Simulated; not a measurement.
# ScBr3 monolayer in a perpendicular field

Wanted: the out-of-plane response of the ScBr3 monolayer. A positive field points along +c.

Method: plane-wave DFT, PBE-D3(BJ), built-in PAW (set soft_1); PAW set soft_1.

### Step 1. Set-up

The cell holds 8 atoms: 6 Br and 2 Sc. Cell: a = 7.152 Å, b = 7.152 Å, c = 37.562 Å, α = 90.0°, β = 90.0°, γ = 120.0°. Vacuum lies along c.

Coordinates:

```cif
data_structure
_symmetry_space_group_name_H-M 'P 1'
_symmetry_Int_Tables_number 1
_cell_length_a 7.1525
_cell_length_b 7.1525
_cell_length_c 37.5615
_cell_angle_alpha 90.000
_cell_angle_beta 90.000
_cell_angle_gamma 120.000
_cell_volume 1664.14
loop_
_atom_site_label
_atom_site_type_symbol
_atom_site_fract_x
_atom_site_fract_y
_atom_site_fract_z
_atom_site_occupancy
Br1 Br 0.64000 0.00000 0.45658 1
Br2 Br 0.00000 0.64000 0.45658 1
Br3 Br 0.36000 0.36000 0.45658 1
Sc4 Sc 0.33333 0.66667 0.50000 1
Sc5 Sc 0.66667 0.33333 0.50000 1
Br6 Br 0.36000 0.00000 0.54342 1
Br7 Br 0.00000 0.36000 0.54342 1
Br8 Br 0.64000 0.64000 0.54342 1
```

### Step 2. Relaxation

The starting cell is a guess, so the in-plane lattice and the atoms are relaxed first, with the slab cut off from its images along the normal.

Contents of input.yaml:

```yaml
crystal:
  lattice:
    - [7.1525, 0.0, 0.0]
    - [-3.57625, 6.1942467006, 0.0]
    - [0.0, 0.0, 37.5615400007]
  atoms:
    - { symbol: Br, position: [0.64, 0.0, 0.4565840485] }
    - { symbol: Br, position: [0.0, 0.64, 0.4565840485] }
    - { symbol: Br, position: [0.36, 0.36, 0.4565840485] }
    - { symbol: Sc, position: [0.3333333333, 0.6666666667, 0.5] }
    - { symbol: Sc, position: [0.6666666667, 0.3333333333, 0.5] }
    - { symbol: Br, position: [0.36, 0.0, 0.5434159515] }
    - { symbol: Br, position: [0.0, 0.36, 0.5434159515] }
    - { symbol: Br, position: [0.64, 0.64, 0.5434159515] }
  periodic: [true, true, false]
kpoints:
  mp_grid: { grid: [6, 6, 1] }
hamiltonian:
  xc: pbe
  dispersion: d3bj
  pseudopotentials: { kind: paw, paw: { folder: soft_1 } }
scf:
  occupations: { method: fermi_dirac, width: 0.05 }
  convergence: { dr2_threshold: 1.0e-09 }
relax:
  f_tol: 0.004
  max_steps: 90
  cell: {}
output:
  write_potential: true
  write_density: true
  volumetric_format: npy
```

Launch:

```console
$ dft run input.yaml --threads 4 --pin off --max-ram 6144MiB --backend cpu --events-out ev --progress --plain --runs-dir out
```

Numbers of over 12 decimals in the logs are rounded to 6 here.

The log of the run:

```text
Warning: relax.cell: scf.convergence.dr2_threshold = 1e-9 eV is looser than the 4.54885473384e-10 eV advised for a relaxation that steers and ends on the stress (1e-10 eV for each atom of the cell: 8, times the square of relax.cell.stress_2d_tol = 0.05 N/m over 13.3 Å (the atoms' height at the walk's start and 5 Å past either face), 3.770e-2 GPa, over a crystal's default 0.05). What an SCF threshold leaves in a stress goes as its square root, and in the free energy as the threshold itself, and one threshold admits the most on a small cell: [figures from the program's tests cut] Set scf.convergence.dr2_threshold to 4.54885473384e-10 eV or tighter. [rest of the remark cut]
Engine: dft, x86_64-unknown-linux-gnu
Pseudopotentials: kind: paw
Pseudopotential: Br, paw, valence charge 7, recommended cutoff 420 eV (normal), soft_1/Br.paw
Pseudopotential: Sc, paw, valence charge 11, recommended cutoff 420 eV (normal), soft_1/Sc.paw
Functional definition: PBE
  parameter kappa = 0.804
  parameter beta = 0.066725
  exchange = pbe_x(kappa = kappa, mu = beta*pi^2/3)
  correlation = pbe_c(beta = beta)
Crystal: 8 atoms, lattice volume = 1664.140 Å³
Basis set: ecut = 420 eV, 32435 PW (Γ), exchange–correlation on 96×96×512 points (8 copies of the dense FFT grid, shifted against one another)
Bands: 40, of which v1, the nominal top of the filled ones, is band 32 counted from 1 (31 counted from 0)
Symmetry: 12 space group operations
Space group: P-31m (ITA 162), of the structure as read, at distance tolerance 1.2e-4 Å
k-points: 7 of 36
Non-local potential: Br, projectors of the file, l = 0: 2, l = 1: 2, l = 2: 2
Non-local potential: Sc, projectors of the file, l = 0: 3, l = 1: 2, l = 2: 3, l = 3: 1
PAW form: soft (Blöchl's): semilocal exchange-correlation on the pseudo side does not see the compensation charge
PAW one-centre angular grid: Br, 110 points (default); XC on 64 Gauss nodes
PAW one-centre angular grid: Sc, 590 points (default); XC on 64 Gauss nodes
Initial density: superposition of atomic densities (neutral atoms: chi_scale 0, normalization atom)
Initial wavefunctions: pseudopotential atomic-orbital guess
Functional: x = pbe(κ = 0.804, μ = 0.219515), c = pbe(β = 0.066725)
SCF iter   1: F=—  HF=-20986.604868 eV  |F-HF|=—  |Δ(HF+E_count)|=         —  Δρ=1.27e-2  dr2=5.47e0  ethr=3.10e-3  ⟨swp⟩=9.7  Hψ=1368  notcnv=0
preconditioner: auto → Resta (q_TF=auto, 1.585 Å⁻¹)  ε∞=1.5  [insulator: Δε(μ)=4.184 eV  Ē_g=8.683 eV  σ=0.050 eV  W_gap=1.00  n_scr=108 (ndim 8)  ℏωp=6.3 eV  f_vac=0.800  D(μ)=0.00/eV (n_scr^D=0)  ε∞_Penn≈1.5  vacuum switching on, ρ_ref=5.5e-3 e/Å³]
SCF iter   2: F=—  HF=-20985.797523 eV  |F-HF|=—  |Δ(HF+E_count)|=   8.07e-1  Δρ=1.01e-2  dr2=3.82e0  ethr=3.10e-3  ⟨swp⟩=3.4  Hψ=652  notcnv=0  defer=14
SCF iter   3: F=—  HF=-20985.321082 eV  |F-HF|=—  |Δ(HF+E_count)|=   4.76e-1  Δρ=3.89e-3  dr2=4.13e-1  ethr=3.10e-3  ⟨swp⟩=4.0  Hψ=498  notcnv=0  defer=14
SCF iter   4: F=—  HF=-20985.276594 eV  |F-HF|=—  |Δ(HF+E_count)|=   4.45e-2  Δρ=1.19e-3  dr2=1.81e-2  ethr=6.45e-4  ⟨swp⟩=3.0  Hψ=521  notcnv=0  defer=14
SCF iter   5: F=—  HF=-20985.284235 eV  |F-HF|=—  |Δ(HF+E_count)|=   7.64e-3  Δρ=4.78e-4  dr2=5.53e-3  ethr=2.83e-5  ⟨swp⟩=3.0  Hψ=532  notcnv=0  defer=14
SCF iter   6: F=—  HF=-20985.284109 eV  |F-HF|=—  |Δ(HF+E_count)|=   1.26e-4  Δρ=1.10e-4  dr2=2.98e-4  ethr=8.64e-6  ⟨swp⟩=3.9  Hψ=621  notcnv=0  defer=14
SCF iter   7: F=—  HF=-20985.284079 eV  |F-HF|=—  |Δ(HF+E_count)|=   2.95e-5  Δρ=3.29e-5  dr2=2.61e-5  ethr=4.66e-7  ⟨swp⟩=2.9  Hψ=493  notcnv=0  defer=14
SCF iter   8: F=—  HF=-20985.284034 eV  |F-HF|=—  |Δ(HF+E_count)|=   4.58e-5  Δρ=5.09e-6  dr2=6.38e-7  ethr=4.08e-8  ⟨swp⟩=2.6  Hψ=530  notcnv=0  defer=14
SCF iter   9: F=—  HF=-20985.284070 eV  |F-HF|=—  |Δ(HF+E_count)|=   3.63e-5  Δρ=1.23e-6  dr2=3.50e-8  ethr=9.97e-10  ⟨swp⟩=2.1  Hψ=461  notcnv=0  defer=14
SCF iter  10: F=-20985.284070 eV  HF=-20985.284070 eV  |F-HF|=2.36e-10  |Δ(HF+E_count)|=   4.04e-9  Δρ=1.70e-7  dr2=8.47e-10  ethr=1.56e-12  ⟨swp⟩=8.7  Hψ=2216  notcnv=0
SCF 1 converged in 10 iterations: F = -20985.284070 eV  dr2 = 8.47e-10
  greatest PAW one-centre occupation: 0.998 electrons in one spin orbital (limit 2), on the Sc atom at site 4 (counted from 0), in its partial waves of l = 0
relax step   1: F+E_penalty+E_count = -20985.28406990 eV  Δ(F+E_penalty+E_count) = +0.000e0 eV  max|allowed force component| = 8.877e-1 eV/Å  Δτ_max = 0.0000 Å  P = -3.475 N/m  Ω = 1664.140 Å³  fix = [c, alpha, beta]  reactions: c +0.000 N/m  (10 SCF iters, accepted)
Crystal: 8 atoms, lattice volume = 1619.456 Å³
Basis set: ecut = 420 eV, 31667 PW (Γ), exchange–correlation on 96×96×512 points (8 copies of the dense FFT grid, shifted against one another)
Initial density: handed on by an earlier stage of this run
Initial wavefunctions: those handed on with the density
iter 1 solved again at ethr=1.68e-3 eV; its pass at ethr=3.10e-3 eV (dr2=1.08e0 eV) is discarded
SCF iter   1: F=—  HF=-20986.173227 eV  |F-HF|=—  |Δ(HF+E_count)|=         —  Δρ=4.74e-3  dr2=1.16e0  ethr=1.68e-3  ⟨swp⟩=1.9  Hψ=1539  notcnv=0  defer=1
preconditioner: auto → Resta (q_TF=auto, 1.592 Å⁻¹)  ε∞=1.7  [insulator: Δε(μ)=2.753 eV  Ē_g=7.516 eV  σ=0.050 eV  W_gap=1.00  n_scr=108 (ndim 8)  ℏωp=6.4 eV  f_vac=0.814  D(μ)=0.00/eV (n_scr^D=0)  ε∞_Penn≈1.7  vacuum switching on, ρ_ref=4.1e-3 e/Å³]
SCF iter   2: F=—  HF=-20986.063137 eV  |F-HF|=—  |Δ(HF+E_count)|=   1.10e-1  Δρ=3.75e-3  dr2=5.15e-1  ethr=1.68e-3  ⟨swp⟩=4.6  Hψ=719  notcnv=0
SCF iter   3: F=—  HF=-20985.945461 eV  |F-HF|=—  |Δ(HF+E_count)|=   1.18e-1  Δρ=9.54e-4  dr2=1.30e-2  ethr=8.04e-4  ⟨swp⟩=3.0  Hψ=558  notcnv=0  defer=14
SCF iter   4: F=—  HF=-20985.944069 eV  |F-HF|=—  |Δ(HF+E_count)|=   1.39e-3  Δρ=5.50e-4  dr2=7.94e-3  ethr=2.03e-5  ⟨swp⟩=2.7  Hψ=561  notcnv=0  defer=14
SCF iter   5: F=—  HF=-20985.942270 eV  |F-HF|=—  |Δ(HF+E_count)|=   1.80e-3  Δρ=9.16e-5  dr2=2.51e-4  ethr=1.24e-5  ⟨swp⟩=3.4  Hψ=604  notcnv=0  defer=14
SCF iter   6: F=—  HF=-20985.942248 eV  |F-HF|=—  |Δ(HF+E_count)|=   2.25e-5  Δρ=2.42e-5  dr2=1.51e-5  ethr=3.92e-7  ⟨swp⟩=2.1  Hψ=408  notcnv=0  defer=14
SCF iter   7: F=—  HF=-20985.942201 eV  |F-HF|=—  |Δ(HF+E_count)|=   4.69e-5  Δρ=7.39e-6  dr2=1.37e-6  ethr=2.36e-8  ⟨swp⟩=2.7  Hψ=515  notcnv=0  defer=14
SCF iter   8: F=—  HF=-20985.942243 eV  |F-HF|=—  |Δ(HF+E_count)|=   4.17e-5  Δρ=2.92e-6  dr2=2.06e-7  ethr=2.15e-9  ⟨swp⟩=2.7  Hψ=490  notcnv=0  defer=14
SCF iter   9: F=-20985.942243 eV  HF=-20985.942243 eV  |F-HF|=7.35e-10  |Δ(HF+E_count)|=   2.71e-8  Δρ=1.97e-7  dr2=4.26e-10  ethr=1.56e-12  ⟨swp⟩=10.7  Hψ=2655  notcnv=0
[...]
SCF iter   3: F=—  HF=-20986.109239 eV  |F-HF|=—  |Δ(HF+E_count)|=   2.54e-3  Δρ=3.27e-4  dr2=2.00e-3  ethr=2.24e-5  ⟨swp⟩=3.0  Hψ=639  notcnv=0
SCF iter   4: F=—  HF=-20986.109008 eV  |F-HF|=—  |Δ(HF+E_count)|=   2.31e-4  Δρ=7.63e-5  dr2=8.76e-5  ethr=3.13e-6  ⟨swp⟩=3.0  Hψ=463  notcnv=0
SCF iter   5: F=—  HF=-20986.109036 eV  |F-HF|=—  |Δ(HF+E_count)|=   2.83e-5  Δρ=1.51e-5  dr2=3.30e-6  ethr=1.37e-7  ⟨swp⟩=2.3  Hψ=452  notcnv=0
SCF iter   6: F=—  HF=-20986.109078 eV  |F-HF|=—  |Δ(HF+E_count)|=   4.16e-5  Δρ=2.13e-6  dr2=9.88e-8  ethr=5.15e-9  ⟨swp⟩=3.6  Hψ=606  notcnv=0
SCF iter   7: F=—  HF=-20986.109078 eV  |F-HF|=—  |Δ(HF+E_count)|=   4.45e-8  Δρ=6.92e-7  dr2=5.61e-9  ethr=1.54e-10  ⟨swp⟩=2.1  Hψ=445  notcnv=0
SCF iter   8: F=-20986.109078 eV  HF=-20986.109078 eV  |F-HF|=5.53e-10  |Δ(HF+E_count)|=   8.48e-9  Δρ=1.38e-7  dr2=3.40e-10  ethr=1.56e-12  ⟨swp⟩=10.9  Hψ=2118  notcnv=0
SCF 3 converged in 8 iterations: F = -20986.109078 eV  dr2 = 3.40e-10
relax step   3: F+E_penalty+E_count = -20986.10907799 eV  Δ(F+E_penalty+E_count) = -1.668e-1 eV  max|allowed force component| = 2.265e-2 eV/Å  Δτ_max = 0.0729 Å  P = -0.890 N/m  Ω = 1554.828 Å³  energy of the carried Pulay correction = +4.762e-4 eV  fix = [c, alpha, beta]  reactions: c -0.000 N/m  (8 SCF iters, accepted)
[...]
relax step   4: F+E_penalty+E_count = -20986.19520932 eV  Δ(F+E_penalty+E_count) = -8.613e-2 eV  max|allowed force component| = 5.328e-2 eV/Å  Δτ_max = 0.0709 Å  P = +0.035 N/m  Ω = 1455.038 Å³  energy of the carried Pulay correction = +9.402e-4 eV  fix = [c, alpha, beta]  reactions: c +0.000 N/m  (8 SCF iters, accepted)
[...]
relax step   5: F+E_penalty+E_count = -20986.20334357 eV  Δ(F+E_penalty+E_count) = -8.134e-3 eV  max|allowed force component| = 6.818e-3 eV/Å  Δτ_max = 0.0509 Å  P = +0.007 N/m  Ω = 1443.063 Å³  energy of the carried Pulay correction = +9.979e-4 eV  fix = [c, alpha, beta]  reactions: c +0.000 N/m  (8 SCF iters, accepted)
[...]
relax step   6: F+E_penalty+E_count = -20986.20339787 eV  Δ(F+E_penalty+E_count) = -5.430e-5 eV  max|allowed force component| = 1.120e-4 eV/Å  Δτ_max = 0.0025 Å  P = +0.001 N/m  Ω = 1445.120 Å³  energy of the carried Pulay correction = +9.880e-4 eV  fix = [c, alpha, beta]  reactions: c +0.000 N/m  (7 SCF iters, accepted)
Basis set: ecut = 420 eV, 28241 PW (Γ), exchange–correlation on 90×90×512 points (8 copies of the dense FFT grid, shifted against one another)
Initial wavefunctions: pseudopotential atomic-orbital guess (no wavefunctions were taken with the density)
iter 1 solved again at ethr=5.56e-8 eV; its pass at ethr=3.10e-3 eV (dr2=3.56e-5 eV) is discarded
SCF iter   1: F=—  HF=-20986.202158 eV  |F-HF|=—  |Δ(HF+E_count)|=         —  Δρ=2.42e-5  dr2=8.81e-7  ethr=5.56e-8  ⟨swp⟩=6.0  Hψ=2779  notcnv=0
preconditioner: auto → Resta (q_TF=auto, 1.623 Å⁻¹)  ε∞=1.7  [insulator: Δε(μ)=3.007 eV  Ē_g=8.084 eV  σ=0.050 eV  W_gap=1.00  n_scr=108 (ndim 8)  ℏωp=6.8 eV  f_vac=0.808  D(μ)=0.00/eV (n_scr^D=0)  ε∞_Penn≈1.7  vacuum switching on, ρ_ref=4.7e-3 e/Å³]
SCF iter   2: F=—  HF=-20986.202242 eV  |F-HF|=—  |Δ(HF+E_count)|=   8.33e-5  Δρ=1.24e-5  dr2=2.33e-7  ethr=1.38e-9  ⟨swp⟩=2.9  Hψ=572  notcnv=0
SCF iter   3: F=—  HF=-20986.202243 eV  |F-HF|=—  |Δ(HF+E_count)|=   1.57e-6  Δρ=7.68e-7  dr2=7.26e-9  ethr=3.63e-10  ⟨swp⟩=2.9  Hψ=591  notcnv=0
SCF iter   4: F=—  HF=-20986.202243 eV  |F-HF|=—  |Δ(HF+E_count)|=   1.85e-9  Δρ=2.84e-7  dr2=1.51e-9  ethr=1.56e-12  ⟨swp⟩=15.1  Hψ=2285  notcnv=0
SCF iter   5: F=-20986.202243 eV  HF=-20986.202243 eV  |F-HF|=1.06e-9  |Δ(HF+E_count)|=  6.98e-10  Δρ=1.38e-7  dr2=2.72e-10  ethr=1.56e-12  ⟨swp⟩=8.0  Hψ=1628  notcnv=0
SCF 7 converged in 5 iterations: F = -20986.202243 eV  dr2 = 2.72e-10
relax step   7: F+E_penalty+E_count = -20986.20224315 eV  Δ(F+E_penalty+E_count) = +1.155e-3 eV  max|allowed force component| = 9.155e-5 eV/Å  Δτ_max = 0.0000 Å  P = +0.001 N/m  Ω = 1445.120 Å³  fix = [c, alpha, beta]  reactions: c +0.000 N/m  stress off target by 1.32e-3 N/m on what of the cell is left free  SCF on the basis re-selected at this cell (its energy is not comparable with the rows above)  (5 SCF iters)
basis re-selected at this cell: Δ(F+E_penalty+E_count) = +1.155e-3 eV, ΔP = +0.001 N/m vs the last step (what re-selecting the basis moved, of the pressure what is left beyond the Pulay correction that the steps carried, after the strain that the cell walked since its last selection, with what the two solves' SCF thresholds leave and, on support functions, any second-order correction that the steps lacked; it is no measure of the basis error at this ecutwfc). The dense FFT grid was sized anew with the basis: this SCF ran on 45×45×256 points, the steps before it on 48×48×256, so part of this shift can come from that change (see relax.cell in the input reference). [rest of the remark cut]
SCF converged after 5 iterations
Free energy (F): -20986.202243 eV
Harris-Foulkes:  -20986.202243 eV  (|F-HF|=1.06e-9)
Internal energy: -20986.202243 eV  (E = F + TS)
E sigma→0 (E₀):  -20986.202243 eV
Fermi energy:    -5.711279 eV
--- Per-component energies (eV) ---
  E_band       = -1191.522329
  E_kinetic    = 1201.826619
  E_local      = -78932.683400  (includes V_loc(G=0)·N_el)
  E_nonlocal   = 590.344257
  E_hartree    = 38593.703625
  E_xc         = -1353.987750
  E_vxc        = -865.139395  (∫ρ·V_xc dr)
  E_paw        = -15861.254256  (= ΣΔE_a)
  E_vpaw       = -373.275995  (= ΣTr[D̂ρ^β])
  E_aug_tail   = 0.000078  (compensation charges beyond the density's cutoff)
  E_ewald      = 34777.317713
  E_disp       = -1.469129  (pairwise vdW)
  E_smearing   = -0.000000  (= −TS)
  E_closure    = 0.000000  (closes the sum)
  Σ components = -20986.202243   (vs F -20986.202243, Δ=0.00e0)
--- Forces (eV/Å), atoms counted from 1 ---
  atom   1  Br    -0.00003496    -0.00000000    -0.00009155
  atom   2  Br     0.00001748    -0.00003027    -0.00009155
  atom   3  Br     0.00001748     0.00003027    -0.00009155
  atom   4  Sc    -0.00000000    -0.00000000    -0.00000000
  atom   5  Sc     0.00000000     0.00000000     0.00000000
  atom   6  Br     0.00003496     0.00000000     0.00009155
  atom   7  Br    -0.00001748     0.00003027     0.00009155
  atom   8  Br    -0.00001748    -0.00003027     0.00009155
  max |Σ_I F_I| component: 4.62e-18 eV/Å
--- 2D stress c σ (N/m, compression-positive) ---
        0.001317       0.000000      -0.000000
        0.000000       0.001317      -0.000000
       -0.000000      -0.000000       0.000000
  P = ½ c Tr σ = 0.0013 N/m
--- Band table (eV; the first three rows and the last of 7) ---
  k-point 0: bands = [... 28 lower, -7.4659, -7.4659, -7.1873, -7.1873, -3.8750, -3.8750, -3.8477, -3.7787, ... 4 higher]
  k-point 1: bands = [... 28 lower, -7.5368, -7.4632, -7.4612, -7.2508, -3.9666, -3.9011, -3.8509, -3.6461, ... 4 higher]
  k-point 2: bands = [... 28 lower, -7.8326, -7.5630, -7.4499, -7.3079, -4.0823, -4.0508, -3.8078, -3.6550, ... 4 higher]
  k-point 6: bands = [... 28 lower, -7.7043, -7.6719, -7.4477, -7.4477, -4.1511, -4.1511, -3.9365, -3.6473, ... 4 higher]
--- Relaxed structure (6 steps of the walk, 6 accepted, 1 SCFs on fresh bases) ---
  F+E_penalty+E_count = -20986.20224315 eV   max|allowed force component| = 9.155e-5 eV/Å   (the final SCF, on the basis selected at the relaxed cell)
  cell:  # Å, volume = 1445.1195 Å³
    - [6.665226, 0.0, 0]
    - [-3.332613, 5.772255, 0]
    - [0, 0, 37.5615400007]
  atoms:
    - { symbol: Br, position: [0.648405, -1.4002699277486217e-19, 0.459172] }
    - { symbol: Br, position: [0, 0.648405, 0.459172] }
    - { symbol: Br, position: [0.351595, 0.351595, 0.459172] }
    - { symbol: Sc, position: [0.333333, 0.666667, 0.5] }
    - { symbol: Sc, position: [0.666667, 0.333333, 0.5] }
    - { symbol: Br, position: [0.351595, -1.4002699277486217e-19, 0.540828] }
    - { symbol: Br, position: [0, 0.351595, 0.540828] }
    - { symbol: Br, position: [0.648405, 0.648405, 0.540828] }
```

Run time: 57 s. Hardware: 4 threads of Intel Xeon Platinum 8488C (Sapphire Rapids), shared host; peak memory 2.3 GiB; 3.5 min of CPU time.

The steps of the relaxation:

| step | energy less that of the first step (eV) | largest force component (eV/Å) | volume (Å³) |
| --- | --- | --- | --- |
| 1 | 0.0000 | 0.8877 | 1664.14 |
| 2 | -0.6582 | 0.2884 | 1619.46 |
| 3 | -0.8250 | 0.0226 | 1554.83 |
| 4 | -0.9111 | 0.0533 | 1455.04 |
| 5 | -0.9193 | 0.0068 | 1443.06 |
| 6 | -0.9193 | 0.0001 | 1445.12 |
| 7* | -0.9182 | 0.0001 | 1445.12 |

Relaxation steps marked * repeat the geometry before them on a plane-wave basis chosen anew for their cell, so energy and pressure can jump there.

Forces are held to the 12 operations that the run works with; a distortion that breaks them can't arise in this run.

| cell as run | before | after | change |
| --- | --- | --- | --- |
| a (Å) | 7.152 | 6.665 | -6.8 % |
| b (Å) | 7.152 | 6.665 | -6.8 % |

The atoms that moved most (Å, along periodic axes as changes of fractional coordinates times the final cell, across vacuum about the mean position):

| atom | dx | dy | dz | length |
| --- | --- | --- | --- | --- |
| Br7 | 0.028 | -0.049 | -0.097 | 0.112 |
| Br3 | -0.028 | -0.049 | 0.097 | 0.112 |
| Br6 | -0.056 | 0.000 | -0.097 | 0.112 |
| Br2 | -0.028 | 0.049 | 0.097 | 0.112 |
| Br8 | 0.028 | 0.049 | -0.097 | 0.112 |
| Br1 | 0.056 | 0.000 | 0.097 | 0.112 |

This step gave:

```
gap on the k-mesh : 3.007 eV
```

The lattice constant a goes from 7.152 to 6.665 Å.

(Continued in part 2 of 2.)

[Logs are printed without paths, hosts, clocks, repeated set-up lines and the standing remarks that a program may print on its own settings, such as how far it seeks lower states.]

[Hosts, paths, dates, database ids (printed as entryN), source tags and the programs' standing remarks are cut or masked in the printed files.]

[Maps of the electrostatic potential energy from the program leave out the sawtooth potential of an applied field or a dipole correction, so their vacuum need not be flat; planar profiles and work functions include it.]
